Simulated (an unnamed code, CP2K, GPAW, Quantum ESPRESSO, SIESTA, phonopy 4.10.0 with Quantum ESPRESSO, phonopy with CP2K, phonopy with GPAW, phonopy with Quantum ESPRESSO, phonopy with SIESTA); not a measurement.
# TiO2 (P-6m2): zone-centre modes from displaced atoms, part 2 of 3

Wanted: relaxed cell and Γ modes of TiO2 (P-6m2), from more than one program.

unnamed code; DFT LDA, scalar-relativistic, plane waves, PAW (first level; the others are named where they enter).

So far. Step 4 (Relaxing the cell and atoms): Little changed from the start: no atom moved by 0.005 Å and no cell edge by 0.1 %. Step 5 (Tight relaxation): Little changed from the start: no atom moved by 0.005 Å and no cell edge by 0.1 %.

**6. Linear response in the unnamed code**

Linear response needs no supercell and no finite shift, so it serves as the reference. The response to a field is asked too, for the Born charges and infrared strengths.

input.yaml reads:

```yaml
crystal:
  lattice:
    - [2.8239953487, 0.0, 0.0]
    - [-1.4119976744, 2.4456517122, 0.0]
    - [0.0, 0.0, 28.7]
  atoms:
    - { symbol: Ti, position: [0.3333333333, 0.6666666667, 0.3484320557] }
    - { symbol: O, position: [0.6666666667, 0.3333333333, 0.3871160765] }
    - { symbol: O, position: [0.6666666667, 0.3333333333, 0.309748035] }
  periodic: [true, true, false]
kpoints:
  mp_grid: { grid: [9, 9, 1] }
hamiltonian:
  xc: lda
scf:
  occupations: { method: fixed }
output:
  eigenvalues: true
phonons:
  method: dfpt
  dielectric: true
```

Run with:

```sh
$ dft run input.yaml --threads 2 --pin off --max-ram 5120MiB --backend cpu --events-out ev --progress --plain --runs-dir out
```

Numbers of over 12 decimals in the logs are rounded to 6 here.

The program printed:

```text
Warning: phonons.dielectric: true without phonons.rigid_motions: the static dielectric tensor ε⁰ will be withheld (ε∞, Z* and the rows of modes are given); for a crystal or a slab, whose only rigid motions are the translations, set phonons.rigid_motions: translations
Warning: crystal.symmetry: narrowed to the stabiliser of the run's FFT grids — unitary ops 12 → 6. A phonons.method: dfpt run fills in the rows of the dynamical matrix that it does not solve by its symmetry operations, which is exact only for operations that map its FFT grids onto themselves: filled in by any other, the frequencies could depend on the order in which like atoms are typed, or, by more than the grids' own error, on where the crystal sits among the grids' points. Excluded: 6 operations. The run can therefore solve more perturbations, solve them on more k-points, or both, and cost more. [rest of the remark cut]
[...]
Crystal: 3 atoms, lattice volume = 198.217 Å³
Basis set: ecut = 420 eV, 3899 PW (Γ), exchange–correlation on 40×40×384 points (8 copies of the dense FFT grid, shifted against one another)
Bands: 16, of which v1, the nominal top of the filled ones, is band 12 counted from 1 (11 counted from 0)
Symmetry: 12 space group operations
k-points: 25 of 81 (irreducible under 2 space group operations, time reversal used)
[...]
SCF iter   1: F=—  HF=-3563.291822 eV  |F-HF|=—  |Δ(HF+E_count)|=         —  Δρ=9.07e-3  dr2=1.06e-1  ethr=1.77e-3  ⟨swp⟩=7.1  Hψ=2634  notcnv=0  defer=44
[...]
SCF iter   9: F=-3563.263840 eV  HF=-3563.263840 eV  |F-HF|=4.27e-11  |Δ(HF+E_count)|=   2.06e-9  Δρ=2.23e-7  dr2=7.47e-11  ethr=1.00e-12  ⟨swp⟩=17.2  Hψ=4431  notcnv=0
SCF 1 converged in 9 iterations: F = -3563.263840 eV  dr2 = 7.47e-11
[...]
NSCF: frozen V_eff on 2 k-points
DFPT response loops at Γ: preconditioner auto → none (the input reference at scf.mixing.eps_inf says where Resta's filter doesn't serve); β = 0.50; Broyden in place of MSR1
── the response to a field inside a basis, on 10×10×1 k-points: an SCF that follows is theirs, and a resumed run solves both again ──
Bands: 13, of which v1, the nominal top of the filled ones, is band 12 counted from 1 (11 counted from 0)
k-points: 30 of 100 (irreducible under 2 space group operations, time reversal used)
[...]
Eigensolver: Dense (30 Hₖ)
SCF iter   1: F=—  HF=-3563.267120 eV  |F-HF|=—  |Δ(HF+E_count)|=         —  Δρ=2.44e-4  dr2=2.43e-5  ethr=1.00e-1
[...]
SCF iter   5: F=-3563.267111 eV  HF=-3563.267111 eV  |F-HF|=6.45e-10  |Δ(HF+E_count)|=   2.04e-8  Δρ=2.99e-6  dr2=4.68e-9  ethr=1.26e-9
SCF 1 converged in 5 iterations: F = -3563.267111 eV  dr2 = 4.68e-9
[...]
SCF converged after 9 iterations
Free energy (F): -3563.263840 eV
[...]
Internal energy: -3563.263840 eV  (E = F + TS)
E sigma→0 (E₀):  -3563.263840 eV
Fermi energy:    -8.903935 eV
[...]
--- Band table (eV; the first three rows and the last of 25) ---
  k-point 0: bands = [... 8 lower, -11.9366, -10.5108, -10.5108, -9.1978, -5.6259, -4.3864, -4.3864, -4.3740]
  k-point 1: bands = [... 8 lower, -11.7689, -10.8387, -10.7085, -9.0311, -6.0323, -4.4673, -4.4327, -4.2394]
  k-point 2: bands = [... 8 lower, -11.4441, -11.3362, -11.1514, -8.9366, -6.8481, -4.5581, -4.3594, -4.1092]
  k-point 24: bands = [... 8 lower, -12.0103, -11.0841, -11.0392, -9.0063, -7.7030, -4.8128, -4.1169, -3.9489]
--- Phonons (Γ-DFPT): 6 representative perturbations + reference, on 25 of 81 k-points (Σ response iterations 29) ---
  ASR residual: 2.487e-4 → 0.000e0 eV/Å²; symmetrization residual: 1.237e-5 eV/Å²
  The last average, over the group as it would stand without the narrowing to the FFT grids, took up to 1.091e-6 eV/Å² of the zone centre's force constants
  ASR residual per site (eV/Å²): 2.49e-4 2.10e-4 2.10e-4
  Γ frequencies (cm⁻¹): -307.34 -307.34 0.00 0.00 0.00 442.84 442.84 638.52 748.16
  ε∞ (high-frequency dielectric tensor):
        1.967687    -0.000000    -0.000000
       -0.000000     1.967687    -0.000000
       -0.000000    -0.000000     1.117433
  α∞ (the layer's polarisability for a field applied outside it; Å, Gaussian; ε∞ is over the cell's 28.700 Å):
        2.210075    -0.000000    -0.000000
       -0.000000     2.210075    -0.000000
       -0.000000    -0.000000     0.268203
  ε⁰ (static dielectric tensor): not given — the deck does not say what the cell's rigid motions are, and on a molecule in a box or a wire the rigid rotations would enter the sum over the modes at Γ. For a crystal or a slab, whose only rigid motions are the translations, set phonons.rigid_motions: translations.
  Born effective charges Z* (e; rows j = field, columns β = displacement):
    site 0:
         4.91937   -0.00000   -0.00000
        -0.00000    4.91937   -0.00000
        -0.00000   -0.00000    0.63752
    site 1:
        -2.45968    0.00000    0.00000
         0.00000   -2.45968   -0.00000
         0.00000    0.00000   -0.31876
    site 2:
        -2.45968    0.00000    0.00000
         0.00000   -2.45968    0.00000
         0.00000    0.00000   -0.31876
  Z* charge neutrality: 1.926e-3 e pre-enforcement
  solved inside a basis spanned on kpoints, on 10×10×1 k-points, its susceptibility summed on 14×14×1: ε∞ is read to err by 4.2e-3, Z* by 1.7e-2 e (field_mesh: kpoints solves on kpoints); Z* is corrected for what the basis lacks
  optical modes at Γ without the LO–TO term, one row a degenerate level:
      ω (cm⁻¹)  modes    IR ((D/Å)²/amu)
       -307.34      2             0.0000
        442.84      2            58.2249
        638.52      1             0.4889
        748.16      1             0.0000
```

Elapsed: 98 s, on 2 threads of Arm Neoverse N1, shared host; peak memory 0.75 GiB.

Numbers from this step:

* sum-rule residual before enforcement: 2.49e-4 eV/Å²
* miss of the charge sum rule: 0.001926 e
* estimated error of the dielectric tensor: 0.004180
* estimated error of the Born charges: 0.01733 e
* highest optical zone-centre mode (no LO-TO term): 748.2 cm⁻¹
* lowest optical zone-centre mode: -307.3 cm⁻¹
* mean high-frequency dielectric constant: 1.684
* largest Born charge in size (third of the trace): 3.492 e

No LO-TO term; unit eigenvectors of the mass-weighted matrix. Modes at Γ, with each element's share of the kinetic energy (negative means imaginary):

```csv
mode,frequency (cm⁻¹),Ti %,O %
1,-307.3,0,100
2,-307.3,0,100
3,0.0,60,40
4,0.0,60,40
5,0.0,60,40
6,442.8,40,60
7,442.8,40,60
8,638.5,40,60
9,748.2,0,100
```

Displacements in mode 2 (-307.3 cm⁻¹), the largest set to 1:
```
Ti1  0.00  0.00  0.00
O2   0.59  1.00  0.00
O3  -0.59 -1.00  0.00
```

Displacements in mode 9 (748.2 cm⁻¹), the largest set to 1:
```
Ti1  0.00  0.00  0.00
O2   0.00  0.00  1.00
O3   0.00  0.00 -1.00
```

Transverse modes; imaginary modes left out. Infrared lines, with heights relative to the strongest:

```csv
position (cm⁻¹),label,"IR intensity ((D/Å)²/amu), degenerate modes summed, relative"
443,E',100
638,A2'',0.8
748,A1',0.0
```

The lowest optical mode at Γ is imaginary, 307i cm⁻¹.

**7. Relaxing the cell, Quantum ESPRESSO LDA**

A level has its own equilibrium cell, which is sought here; levels that aren't relaxed below take the first one's cell. Plane waves with JTH PAW potentials: the basis doesn't move with the atoms and converges with the cutoff.

This step: DFT LDA, scalar-relativistic, plane waves, JTH PAW pseudopotentials (Quantum ESPRESSO 7.5).

relax.py reads:

```python
import os
import numpy as np
from ase.io import read, write
from ase.calculators.espresso import Espresso, EspressoProfile
from ase.constraints import FixSymmetry
from ase.optimize import BFGS
from ase.filters import FrechetCellFilter

def calculator(label):
    return Espresso(profile=EspressoProfile(command='mpirun -n 2 pw.x -nk 2', pseudo_dir=os.path.abspath('pseudo')), directory=label,
                    pseudopotentials={'Ti': 'Ti.upf', 'O': 'O.upf'}, kpts=(9, 9, 1),
                    input_data=dict(ecutwfc=50.0, ecutrho=250.0, occupations='smearing', smearing='gaussian', degauss=0.002, conv_thr=1e-10,
                                    mixing_beta=0.7, electron_maxstep=200, tprnfor=True, tstress=True))

atoms = read('POSCAR')
atoms.set_constraint(FixSymmetry(atoms, symprec=1e-3))
atoms.calc = calculator('relax')
opt = BFGS(FrechetCellFilter(atoms, mask=[1, 1, 0, 0, 0, 1]), trajectory='relax.traj')
if not opt.run(fmax=0.002, steps=80):
    raise RuntimeError('relaxation not converged')
print('cell', atoms.cell.cellpar().round(4), 'volume per atom', round(atoms.get_volume() / len(atoms), 4))
```

POSCAR reads:

```
Ti O 
 1.0000000000000000
     2.8239953487141665    0.0000000000000000    0.0000000000000000
    -1.4119976743570832    2.4456517121555623    0.0000000000000000
     0.0000000000000000    0.0000000000000000   28.6999999999999993
 Ti  O  
   1   2
Direct
  0.3333333333333333  0.6666666666666666  0.3484320557333332
  0.6666666666666667  0.3333333333333333  0.3871160764942503
  0.6666666666666667  0.3333333333333333  0.3097480349724162
```

Run with:

```sh
$ python relax.py
```

The program printed:

```text
[clock times left out]
Step          Energy          fmax
BFGS:    0    -3560.942293        0.035784
BFGS:    1    -3560.942385        0.019903
BFGS:    2    -3560.942476        0.007042
BFGS:    3    -3560.942495        0.005603
BFGS:    4    -3560.942547        0.001093
cell [  2.8256   2.8256  28.7     90.      90.     120.    ] volume per atom 66.1496
```

Hardware: 2 MPI ranks.

Little changed from the start: no atom moved by 0.005 Å and no cell edge by 0.1 %.

Numbers from this step:

| Quantity | Value |
| --- | --- |
| area per atom | 2.305 Å² |

The free energy falls by 0.1 meV an atom, and the optimiser's largest gradient, the cell's included, ends at 0.001 eV/Å.

**8. Displaced cells, Quantum ESPRESSO LDA (own cell)**

At the zone centre all cells move alike, so single atoms of the unit cell are moved, by 0.02 Å along the few directions that symmetry leaves unlike. In this tall cell the chosen directions point almost along c, so the in-plane shifts are only some thousandths of an Å and the in-plane and shear modes carry more noise.

forces.py reads:

```python
import os
import numpy as np
from ase.io import read, write
from ase.calculators.espresso import Espresso, EspressoProfile
from glob import glob

def calculator(label):
    return Espresso(profile=EspressoProfile(command='mpirun -n 2 pw.x -nk 2', pseudo_dir=os.path.abspath('pseudo')), directory=label,
                    pseudopotentials={'Ti': 'Ti.upf', 'O': 'O.upf'}, kpts=(9, 9, 1),
                    input_data=dict(ecutwfc=50.0, ecutrho=250.0, occupations='smearing', smearing='gaussian', degauss=0.002, conv_thr=1e-10,
                                    mixing_beta=0.7, electron_maxstep=200, tprnfor=True, tstress=False))

forces = []
for name in sorted(glob('POSCAR-*')):
    atoms = read(name, format='vasp')
    atoms.calc = calculator(name.replace('POSCAR', 'disp'))
    forces.append(atoms.get_forces())
    print(name, 'energy', round(atoms.get_potential_energy(), 6), 'eV  largest force', round(float(abs(forces[-1]).max()), 5), 'eV/A', flush=True)
np.save('forces.npy', np.array(forces))
```

POSCAR reads:

```
Ti O 
 1.0000000000000000
     2.8256475978392488    0.0000000000000000    0.0000000000000000
    -1.4128237989196244    2.4470826018712648    0.0000000000000000
     0.0000000000000000    0.0000000000000000   28.6999999999999957
 Ti  O  
   1   2
Direct
  0.3333333333333333  0.6666666666666665  0.3484321000000000
  0.6666666666666666  0.3333333333333333  0.3871459000000000
  0.6666666666666666  0.3333333333333333  0.3097183000000000
```

displace.py reads:

```python
import phonopy
from phonopy.interface.calculator import read_crystal_structure, write_supercells_with_displacements

cell, info = read_crystal_structure('POSCAR', interface_mode='vasp')
ph = phonopy.Phonopy(cell, supercell_matrix=[1, 1, 1], primitive_matrix='P')
ph.generate_displacements(distance=0.02)
write_supercells_with_displacements('vasp', ph.supercell, ph.supercells_with_displacements)
ph.save('phonopy_disp.yaml')
print(len(ph.supercells_with_displacements), 'displaced supercells of', len(ph.supercell), 'atoms')
```

Run with:

```sh
$ python displace.py
$ python forces.py
```

The program printed:

```text
POSCAR-001 energy -3560.936911 eV  largest force 0.56335 eV/A
POSCAR-002 energy -3560.937949 eV  largest force 0.45848 eV/A
POSCAR-003 energy -3560.937857 eV  largest force 0.47423 eV/A
```

The largest force components lie between 0.46 and 0.56 eV/Å.

**9. From forces to phonons, Quantum ESPRESSO LDA (own cell)**

Forces over shifts give the constants, symmetry fills in the rest, and the drift of the forces is removed so that the acoustic modes vanish at Γ.

phonons.py reads:

```python
import numpy as np
import phonopy

ph = phonopy.load('phonopy_disp.yaml', produce_fc=False, is_nac=False)
f = np.load('forces.npy')
ph.forces = f - f.mean(axis=1, keepdims=True)
ph.produce_force_constants()
ph.symmetrize_force_constants()
ph.run_qpoints([[0, 0, 0]])
print('THz', np.round(ph.qpoints.frequencies[0], 3))
ph.set_irreps([0, 0, 0], degeneracy_tolerance=0.05)
ph.show_irreps()
```

Run with:

```sh
$ python phonons.py
```

The program printed:

```text
THz [-9.177 -9.177 -0.     0.     0.    13.37  13.37  18.991 22.354]

-------------------------------
  Irreducible representations
-------------------------------
q-point: [0. 0. 0.]
Point group: -6m2
Point group at q-point: -6m2

Original rotation matrices:

     1         2         3         4         5         6
 --------  --------  --------  --------  --------  --------
  1  0  0  -1  1  0   0 -1  0   1  0  0  -1  1  0   0 -1  0
  0  1  0  -1  0  0   1 -1  0   0  1  0  -1  0  0   1 -1  0
  0  0  1   0  0 -1   0  0  1   0  0 -1   0  0  1   0  0 -1

     7         8         9        10        11        12
 --------  --------  --------  --------  --------  --------
  0 -1  0   1  0  0  -1  1  0   0 -1  0   1  0  0  -1  1  0
 -1  0  0   1 -1  0   0  1  0  -1  0  0   1 -1  0   0  1  0
  0  0 -1   0  0  1   0  0 -1   0  0  1   0  0 -1   0  0  1

Transformation matrix:

 1.000  0.000  0.000
 0.000  1.000  0.000
 0.000  0.000  1.000

Rotation matrices after transformation matrix:

     E        S3        C3        sgh       C3        S3
 --------  --------  --------  --------  --------  --------
  1  0  0  -1  1  0   0 -1  0   1  0  0  -1  1  0   0 -1  0
  0  1  0  -1  0  0   1 -1  0   0  1  0  -1  0  0   1 -1  0
  0  0  1   0  0 -1   0  0  1   0  0 -1   0  0  1   0  0 -1

    C'2       sgv       C'2       sgv       C'2       sgv
 --------  --------  --------  --------  --------  --------
  0 -1  0   1  0  0  -1  1  0   0 -1  0   1  0  0  -1  1  0
 -1  0  0   1 -1  0   0  1  0  -1  0  0   1 -1  0   0  1  0
  0  0 -1   0  0  1   0  0 -1   0  0  1   0  0 -1   0  0  1

Character table:

  1 (  -9.177): E''
    ( 2,   0.0) ( 1,   0.0) ( 1, 180.0) ( 2, 180.0) ( 1, 180.0) ( 1,   0.0)
    ( 0,   0.0) ( 0,   0.0) ( 0,   0.0) ( 0,   0.0) ( 0,   0.0) ( 0,   0.0)

  3 (  -0.000): Not found. Try adjusting tolerance value in IRREPS.
    ( 3,   0.0) ( 2, 180.0) ( 0,   0.0) ( 1,   0.0) ( 0,   0.0) ( 2, 180.0)
    ( 1, 180.0) ( 1,   0.0) ( 1, 180.0) ( 1,   0.0) ( 1, 180.0) ( 1,   0.0)

  6 (  13.370): E'
    ( 2,   0.0) ( 1, 180.0) ( 1, 180.0) ( 2,   0.0) ( 1, 180.0) ( 1, 180.0)
    ( 0,   0.0) ( 0,   0.0) ( 0,   0.0) ( 0,   0.0) ( 0,   0.0) ( 0,   0.0)

  8 (  18.991): A2''
    ( 1,   0.0) ( 1, 180.0) ( 1,   0.0) ( 1, 180.0) ( 1,   0.0) ( 1, 180.0)
    ( 1, 180.0) ( 1,   0.0) ( 1, 180.0) ( 1,   0.0) ( 1, 180.0) ( 1,   0.0)

  9 (  22.354): A1'
    ( 1,   0.0) ( 1,   0.0) ( 1,   0.0) ( 1,   0.0) ( 1,   0.0) ( 1,   0.0)
    ( 1,   0.0) ( 1,   0.0) ( 1,   0.0) ( 1,   0.0) ( 1,   0.0) ( 1,   0.0)
```

Numbers from this step:

| Item | Value |
| --- | --- |
| highest optical zone-centre mode (no LO-TO term) | 745.6 cm⁻¹ |
| lowest optical zone-centre mode | -306.1 cm⁻¹ |

No LO-TO term; unit eigenvectors of the mass-weighted matrix. Modes at Γ, with each element's share of the kinetic energy (negative means imaginary):

```csv
mode,frequency (cm⁻¹),Ti %,O %
1,-306.1,0,100
2,-306.1,0,100
3,0.0,60,40
4,0.0,60,40
5,0.0,60,40
6,446.0,40,60
7,446.0,40,60
8,633.5,40,60
9,745.6,0,100
```

The highest optical mode goes from 748.2 cm⁻¹ in the first level to 745.6 cm⁻¹, in a cell 0.1 % larger, which alone would push it that way.

**10. Side by side: unnamed-code LDA and Quantum ESPRESSO LDA JTH PAW 50 (own cell)**

Modes are matched by rank at each shared wavevector, so modes of unlike symmetry can be paired where their order differs.

Worked out from the results:

| Item | Value |
| --- | --- |
| root-mean-square difference | 3.01 cm⁻¹ |
| largest difference | 5.04 cm⁻¹ |

Mode numbers are those of the first run; the acoustic modes at Γ are left out. Frequencies side by side, by row:

```csv
q (reciprocal lattice),mode,unnamed-code LDA (cm⁻¹),Quantum ESPRESSO LDA JTH PAW 50 (own cell) (cm⁻¹)
0 0 0,1,-307.3,-306.1
0 0 0,2,-307.3,-306.1
0 0 0,6,442.8,446
0 0 0,7,442.8,446
0 0 0,8,638.5,633.5
0 0 0,9,748.2,745.6
```

The largest difference on the solved modes is 5.0 cm⁻¹, 0.67 % of the first level's highest frequency, between 639 and 633 cm⁻¹ as paired by rank.

**11. Relaxing the cell, SIESTA LDA TZP**

A level has its own equilibrium cell, which is sought here; levels that aren't relaxed below take the first one's cell. Strictly confined atomic orbitals (TZP) keep the basis small; forces then carry an error of the basis and a ripple from the real-space grid.

This step: DFT LDA, numerical atomic orbitals (TZP), PseudoDojo norm-conserving pseudopotentials converted to PSML (SIESTA 5.4.2).

relax.py reads:

```python
import os
import numpy as np
from ase.io import read, write
from ase.units import Rydberg
from ase.calculators.siesta import Siesta
from ase.calculators.siesta.parameters import Species
from ase.constraints import FixSymmetry
from ase.optimize import BFGS
from ase.filters import FrechetCellFilter

def calculator(label):
    return Siesta(label='siesta', directory=label, command='mpirun -n 2 siesta < PREFIX.fdf > PREFIX.out', xc='PW92', basis_set='TZP',
                  energy_shift=0.02 * Rydberg, mesh_cutoff=300 * Rydberg, spin='non-polarized', pseudo_path=os.path.abspath('pseudo'), symlink_pseudos=True,
                  species=[Species(symbol=e, basis_set='TZP', pseudopotential=e + '.psml') for e in ['Ti', 'O']],
                  fdf_arguments={'kgrid.MonkhorstPack': ['9 0 0 0.0', '0 9 0 0.0', '0 0 1 0.0'], 'SCF.DM.Tolerance': 1e-6, 'MaxSCFIterations': 200, 'SCF.MustConverge': True,
                                 'ElectronicTemperature': '0.01 eV', 'SCF.Mixer.Weight': 0.2, 'SCF.Mixer.History': 8, 'Diag.ParallelOverK': True})

atoms = read('POSCAR')
atoms.set_constraint(FixSymmetry(atoms, symprec=1e-3))
atoms.calc = calculator('relax')
opt = BFGS(FrechetCellFilter(atoms, mask=[1, 1, 0, 0, 0, 1]), trajectory='relax.traj')
if not opt.run(fmax=0.002, steps=80):
    raise RuntimeError('relaxation not converged')
print('cell', atoms.cell.cellpar().round(4), 'volume per atom', round(atoms.get_volume() / len(atoms), 4))
```

POSCAR reads:

```
Ti O 
 1.0000000000000000
     2.8239953487141665    0.0000000000000000    0.0000000000000000
    -1.4119976743570832    2.4456517121555623    0.0000000000000000
     0.0000000000000000    0.0000000000000000   28.6999999999999993
 Ti  O  
   1   2
Direct
  0.3333333333333333  0.6666666666666666  0.3484320557333332
  0.6666666666666667  0.3333333333333333  0.3871160764942503
  0.6666666666666667  0.3333333333333333  0.3097480349724162
```

Run with:

```sh
$ python relax.py
```

The program printed:

```text
[clock times left out]
Step          Energy          fmax
BFGS:    0    -2514.114644        0.646650
BFGS:    1    -2514.127644        0.510260
BFGS:    2    -2514.142251        0.331614
BFGS:    3    -2514.144442        0.198688
BFGS:    4    -2514.146086        0.006791
BFGS:    5    -2514.146090        0.000984
cell [  2.7822   2.7822  28.7     90.      90.     120.    ] volume per atom 64.1305
```

Step by step:

```csv
step,energy less that of the first step (eV),largest force (eV/Å),volume (Å³)
1,0.0000,0.3430,198.22
2,-0.0130,0.1492,197.00
3,-0.0276,0.3458,193.40
4,-0.0298,0.2048,193.20
5,-0.0314,0.0173,192.44
6,-0.0314,0.0106,192.39
```

```csv
cell as run,before,after,change
a (Å),2.824,2.782,-1.5 %
b (Å),2.824,2.782,-1.5 %
```

The relaxed structure:

```xyz
3
Lattice="2.7822 0.0000 0.0000 -1.3911 2.4094 0.0000 0.0000 0.0000 28.7000" Properties=species:S:1:pos:R:3
Ti    0.0000    1.6063   10.0000
O     1.3911    0.8031   11.1070
O     1.3911    0.8031    8.8930
```

Numbers from this step:

| Item | Value |
| --- | --- |
| area per atom | 2.235 Å² |

The free energy falls by 10.5 meV an atom, and the optimiser's largest gradient, the cell's included, ends at 9.8e-4 eV/Å.

(Part 2 of 3 ends here.)

[Host names and launcher messages were left out of these logs when they were recorded.]

[Logs are printed without paths, hosts, clocks, repeated set-up lines and the standing remarks that a program may print on its own settings, such as how far it seeks lower states.]

[Hosts, paths, dates, database ids (printed as entryN), source tags and the programs' standing remarks are cut or masked in the printed files.]
